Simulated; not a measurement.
# One crystal, many levels of theory: Si2WN4 (MoSi2N4-type monolayer), part 2 of 2

Wanted: a ladder of band gaps for Si2WN4 (MoSi2N4-type monolayer), from density functionals to G0W0.

Density functionals, hybrids and G0W0, plane waves, PAW. Known limits of the many-body steps: finite bands, screening cutoff and k mesh; no spin-orbit coupling in G0W0; screening cutoff under 40 eV in some runs; crude mesh.

So far. Step 4 (HSE06 on the 9×9×1 mesh): Over mesh and listed points the gap is 2.608 eV, from k = Γ to k = (0.333, 0.333, 0.000). The least direct gap found is 2.909 eV, at k = (0.333, 0.333, 0.000). HSE06 against PBE: 2.608 − 2.049 = +0.559 eV, with the same mesh, files and cutoff, and both edges at the same k points. Step 5 (PBE0 on the 9×9×1 mesh): Over mesh and listed points the gap is 3.277 eV, from k = Γ to k = (0.333, 0.333, 0.000). The least direct gap found is 3.564 eV, at k = (0.333, 0.333, 0.000).

In doubt: masses and optical values from hybrid runs of this build are listed as unsure (step 7), which bears on the screening that GW takes from such a start.

**6. G0W0@PBE, 9×9×1 mesh, 403 empty bands, screening to 75 eV, PAW set soft_1 files**

G0W0 replaces the xc potential by a self-energy built once from the orbitals of the start. Levels are corrected in the window of bands that the input names, at points of the mesh.

This step: G0W0 on PBE, plane waves, PAW; PAW set soft_1.

input.yaml

```yaml
crystal:
  lattice:
    - [2.9139583244, 0.0, 0.0]
    - [-1.4569791622, 2.5235619345, 0.0]
    - [0.0, 0.0, 37.2]
  atoms:
    - { symbol: W, position: [0.0, 0.0, 0.5] }
    - { symbol: "N", position: [0.3333333333, 0.6666666667, 0.5337160717] }
    - { symbol: "N", position: [0.3333333333, 0.6666666667, 0.4662839283] }
    - { symbol: Si, position: [0.3333333333, 0.6666666667, 0.5806952339] }
    - { symbol: Si, position: [0.3333333333, 0.6666666667, 0.4193047661] }
    - { symbol: "N", position: [0.6666666667, 0.3333333333, 0.5942480184] }
    - { symbol: "N", position: [0.6666666667, 0.3333333333, 0.4057519816] }
  periodic: [true, true, false]
kpoints:
  mp_grid: { grid: [9, 9, 1] }
hamiltonian:
  xc: pbe
  pseudopotentials: { kind: paw, paw: { folder: soft_1 } }
scf:
  occupations: { method: fixed }
  convergence: { dr2_threshold: 1.0e-10 }
gw:
  n_empty_bands: 403
  ecut_chi: 75.0
  qp_bands: [v2, c2]
  qp_kpoints: band_edges
  screening: { model: contour_deformation }
```

Run with:

```sh
dft run input.yaml --threads 3 --pin off --max-ram 92160MiB --backend cuda --events-out ev --progress --plain --runs-dir out --devices 1 --max-vram 13GiB
```

Numbers of over 12 decimals in the logs are rounded to 6 here.

The program printed:

```text
GPUs: using 1 of 1 available (devices: 1).
[...]
GPU FFT provider: cuFFT
GPU libraries: cuBLAS 13.8.2, cuFFT 12.4.0, cuSOLVER 12.3.4
Crystal: 7 atoms, lattice volume = 273.552 Å³
Basis set: ecut = 420 eV, 5309 PW (Γ)
Bands: 28, of which v1, the nominal top of the filled ones, is band 21 counted from 1 (20 counted from 0)
Symmetry: 12 space group operations
[...]
k-points: 12 of 81 (time reversal used)
[...]
1    23     -2.2166   -15.3117    -3.7684   -20.0420  0.7680    -1.2376    -1.2548  root
[...]
11    20     -7.6157   -21.1361     3.3528   -17.1059  0.7623    -8.3019    -8.2931  root
    11    21     -5.4170   -20.6476     1.0393   -19.5197  0.7751    -5.5056    -5.5055  root
    11    22     -3.0646   -16.7696    -3.2267   -20.7772  0.7754    -2.2749    -2.2837  root
    11    23     -0.4998   -15.2362    -4.8916   -21.0489  0.7517     0.4466     0.4213  root
[key lines of the parts left out:]
SCF converged after 13 iterations
Free energy (F): -13200.050639 eV
Fermi energy:    -5.113509 eV
```

Elapsed: 44 s, on 1 × NVIDIA H100 80GB HBM3 (shared by 6 runs) with 3 threads of AMD EPYC 7R13 (Zen 3), shared host; peak memory 1.9 GiB; 76 s of CPU time.

Numbers from this step:

- bands summed: 424
- plane waves in the screening matrix: 389
- G0W0 gap over the corrected points: 2.944 eV
- k of the valence top: 0, 0, 0
- k of the conduction bottom: 0.3333, 0.3333, 0
- starting gap on the mesh: 2.049 eV
- Z at the valence top: 0.7746
- Z at the conduction bottom: 0.7754
- least direct G0W0 gap over the corrected points: 3.222 eV

Over 7 of 12 irreducible mesh points the G0W0 gap is 2.944 eV, from k = Γ to k = (0.333, 0.333, 0.000). The PBE gap of this run on the mesh is 2.049 eV. The two states that bound the G0W0 gap lie that far apart at the start, so the correction of the gap is 2.944 − 2.049 = +0.895 eV.

**7. G0W0@HSE06, 9×9×1 mesh, 187 empty bands, screening to 45 eV, PAW set soft_1 files**

This step: G0W0 on HSE06, plane waves, PAW; PAW set soft_1.

input.yaml, as its differences from that of step 6:

```diff
@@ -17,3 +17,3 @@
 hamiltonian:
-  xc: pbe
+  xc: hse06
   pseudopotentials: { kind: paw, paw: { folder: soft_1 } }
@@ -21,6 +21,5 @@
   occupations: { method: fixed }
-  convergence: { dr2_threshold: 1.0e-10 }
 gw:
-  n_empty_bands: 403
-  ecut_chi: 75.0
+  n_empty_bands: 187
+  ecut_chi: 45.0
   qp_bands: [v2, c2]
```

The program printed:

```text
GPUs: using 1 of 1 available (devices: 1).
[...]
GPU FFT provider: cuFFT
GPU libraries: cuBLAS 13.8.2, cuFFT 12.4.0, cuSOLVER 12.3.4
Crystal: 7 atoms, lattice volume = 273.552 Å³
Basis set: ecut = 420 eV, 5309 PW (Γ)
Bands: 28, of which v1, the nominal top of the filled ones, is band 21 counted from 1 (20 counted from 0)
Symmetry: 12 space group operations
[...]
k-points: 12 of 81 (time reversal used)
[...]
1    22     -2.1024   -13.8902    -3.2967   -18.1796  0.8086    -1.0972    -1.1098  root
     1    23     -1.8943   -15.1057    -3.3245   -19.4855  0.7995    -0.8236    -0.8391  root
[...]
11    20     -8.6128   -21.2159     3.3071   -18.0595  0.7977    -8.4623    -8.4620  root
    11    21     -5.9027   -20.4523     1.1935   -19.7168  0.8067    -5.4463    -5.4447  root
    11    22     -2.9940   -16.6940    -2.7510   -20.4702  0.8064    -1.9575    -1.9688  root
    11    23      0.0269   -15.0611    -4.3552   -20.2962  0.7837     0.9241     0.9066  root
[key lines of the parts left out:]
Free energy (F): -13201.782618 eV
Fermi energy:    -5.602218 eV
```

The job ended after 68 s (1 × NVIDIA H100 80GB HBM3 (shared by 6 runs) with 3 threads; peak memory 2.3 GiB; 85 s of CPU time).

Numbers from this step:

```
bands summed                                    : 208
plane waves in the screening matrix             : 215
G0W0 gap over the corrected points              : 3.213 eV
k of the valence top                            : 0, 0, 0
k of the conduction bottom                      : 0.3333, 0.3333, 0
starting gap on the mesh                        : 2.608 eV
Z at the valence top                            : 0.8054
Z at the conduction bottom                      : 0.8064
least direct G0W0 gap over the corrected points : 3.476 eV
```

Over 7 of 12 irreducible mesh points the G0W0 gap is 3.213 eV, from k = Γ to k = (0.333, 0.333, 0.000). The HSE06 gap of this run on the mesh is 2.608 eV. The two states that bound the G0W0 gap lie that far apart at the start, so the correction of the gap is 3.213 − 2.608 = +0.605 eV. G0W0@HSE06 against G0W0@PBE with 208 bands (a further run, in the table below): 3.213 − 2.977 = +0.236 eV, with the same mesh, files and cutoffs, and both edges at the same k points.

**8. The ladder**

Each gap is the least one over the points named; times are wall times on shared hosts, not benchmarks. A G0W0 time includes the run's own self-consistent start. Runs with listed points see these and the mesh alone, so an edge that moves elsewhere is missed. Rows marked * are further runs, not shown as steps, whose inputs differ from the G0W0 step on the same start in the columns given; solver thresholds can differ too.

```tsv
level	mesh	files, cutoff	bands summed, screening	points	gap (eV)	valence top	conduction bottom	least direct gap (eV)	time
PBE	9×9×1	soft_1 PAW, 420 eV	-	mesh and path	2.049	Γ	(0.333, 0.333, 0.000)	2.352	7.8 s
PBE+SOC	9×9×1	soft_1 PAW, 420 eV	-	mesh and path	2.032	Γ	(0.333, 0.333, 0.000)	2.127	6.5 s
HSE06	9×9×1	soft_1 PAW, 420 eV	-	mesh and listed points	2.608	Γ	(0.333, 0.333, 0.000)	2.909	27 s
PBE0	9×9×1	soft_1 PAW, 420 eV	-	mesh and listed points	3.277	Γ	(0.333, 0.333, 0.000)	3.564	26 s
G0W0@PBE*	9×9×1	soft_1 PAW, 420 eV	87, 22.5 eV	7 of 12 irreducible mesh points	3.055	Γ	(0.333, 0.333, 0.000)	3.284	12 s
G0W0@PBE*	9×9×1	soft_1 PAW, 420 eV	208, 45 eV	7 of 12 irreducible mesh points	2.977	Γ	(0.333, 0.333, 0.000)	3.223	27 s
G0W0@PBE	9×9×1	soft_1 PAW, 420 eV	424, 75 eV	7 of 12 irreducible mesh points	2.944	Γ	(0.333, 0.333, 0.000)	3.222	44 s
G0W0@PBE*	9×9×1	soft_1 PAW, 420 eV	762, 112.5 eV	7 of 12 irreducible mesh points	2.960	Γ	(0.333, 0.333, 0.000)	3.252	2.3 min
G0W0@PBE*	12×12×1	soft_1 PAW, 420 eV	208, 45 eV	11 of 19 irreducible mesh points	2.977	Γ	(0.333, 0.333, 0.000)	3.219	60 s
G0W0@PBE*	3×3×1	soft_1 PAW, 420 eV	208, 45 eV	all 3 irreducible mesh points	2.638	Γ	(0.333, 0.333, 0.000)	2.948	7.1 s
G0W0@HSE06	9×9×1	soft_1 PAW, 420 eV	208, 45 eV	7 of 12 irreducible mesh points	3.213	Γ	(0.333, 0.333, 0.000)	3.476	68 s
```

**9. What came out**

```json
{"PBE, over mesh and path": "2.049 eV", "PBE+SOC, over mesh and path": "2.032 eV", "HSE06, over mesh and listed points": "2.608 eV", "PBE0, over mesh and listed points": "3.277 eV", "G0W0@PBE (424 bands, 9×9×1), over 7 of 12 irreducible mesh points": "2.944 eV", "G0W0@HSE06, over 7 of 12 irreducible mesh points": "3.213 eV", "known limits": "finite bands, screening cutoff and k mesh; no spin-orbit coupling in G0W0; screening cutoff under 40 eV in some runs; crude mesh"}
```

What this shows: The rows run from 2.032 eV (PBE+SOC) to 3.277 eV (PBE0). They differ in mesh, bands and screening cutoff of G0W0 and the points over which the gap was sought as well as in level, so only pairs that share these are like for like. PBE+SOC against PBE: 2.032 − 2.049 = −0.017 eV, with the same mesh, set of files (read in its fully relativistic form for the spin-orbit run) and cutoff, and both edges at the same k points. HSE06 against PBE: 2.608 − 2.049 = +0.559 eV, with the same mesh, files and cutoff, and both edges at the same k points. PBE0 against HSE06: 3.277 − 2.608 = +0.669 eV, with the same mesh, files and cutoff, and both edges at the same k points. G0W0@HSE06 against G0W0@PBE with 208 bands: 3.213 − 2.977 = +0.236 eV, with the same mesh, files and cutoffs, and both edges at the same k points. G0W0@PBE (424 bands, 9×9×1) moves the gap of its own start on the mesh by 2.944 − 2.049 = +0.895 eV, between the same two levels. Both edges that PBE shows over mesh and path lie at k points where levels were corrected. Levels at other points were not corrected, so a lower G0W0 gap elsewhere in the zone is not ruled out. G0W0@HSE06 moves the gap of its own start on the mesh by 3.213 − 2.608 = +0.605 eV, between the same two levels. Both edges that HSE06 shows over mesh and listed points lie at k points where levels were corrected. Levels at other points were not corrected, so a lower G0W0 gap elsewhere in the zone is not ruled out. What spin-orbit coupling does to the G0W0 levels was not computed, so no sum with the G0W0 gap is formed. For G0W0@PBE: from 87 bands and 22.5 eV to 762 bands and 112.5 eV the gap moves by 2.960 − 3.055 = −0.095 eV (rung by rung 3.055, 2.977, 2.944, 2.960 eV); bands and screening cutoff rise together, so their parts are not told apart. The gap turns back along the series (3.055, 2.977, 2.944, 2.960 eV), so no line is drawn and the limit is not known. The other G0W0 rows are shown at one basis each (208 bands), so their distance from the limit is not known here. With the 12×12×1 mesh in place of the 9×9×1 mesh and all else as in the G0W0@PBE row with 208 bands, the gap differs by 2.977 − 2.977 = +0.000 eV, and that of the start by 2.049 − 2.049 = +0.000 eV. With the 3×3×1 mesh in place of the 9×9×1 mesh and all else as in the G0W0@PBE row with 208 bands, the gap differs by 2.638 − 2.977 = −0.339 eV, and that of the start by 2.037 − 2.049 = −0.012 eV. The G0W0 runs are scalar-relativistic. G0W0 is shown with one set of atomic data (soft_1 PAW), so the error from the files is not known here. A screening cutoff under 40 eV is crude: G0W0@PBE with 87 bands at 22.5 eV. The 3×3×1 mesh is crude for this cell: the images of its supercell lie only 9 Å apart.

[Paths, hosts, dates, memory and timing lines, banners, echoed tables and standing remarks are left out of the program output.]

[Logs are printed without paths, hosts, clocks, repeated set-up lines and the standing remarks that a program may print on its own settings, such as how far it seeks lower states.]

[Runs of the session that timed out or met a known fault of the program may be left out.]

[Cells called generated may have been cut or substituted from an entry of the Crystallography Open Database or the Materials Project.]

[Hosts, paths, dates, database ids (printed as entryN), source tags and the programs' standing remarks are cut or masked in the printed files.]
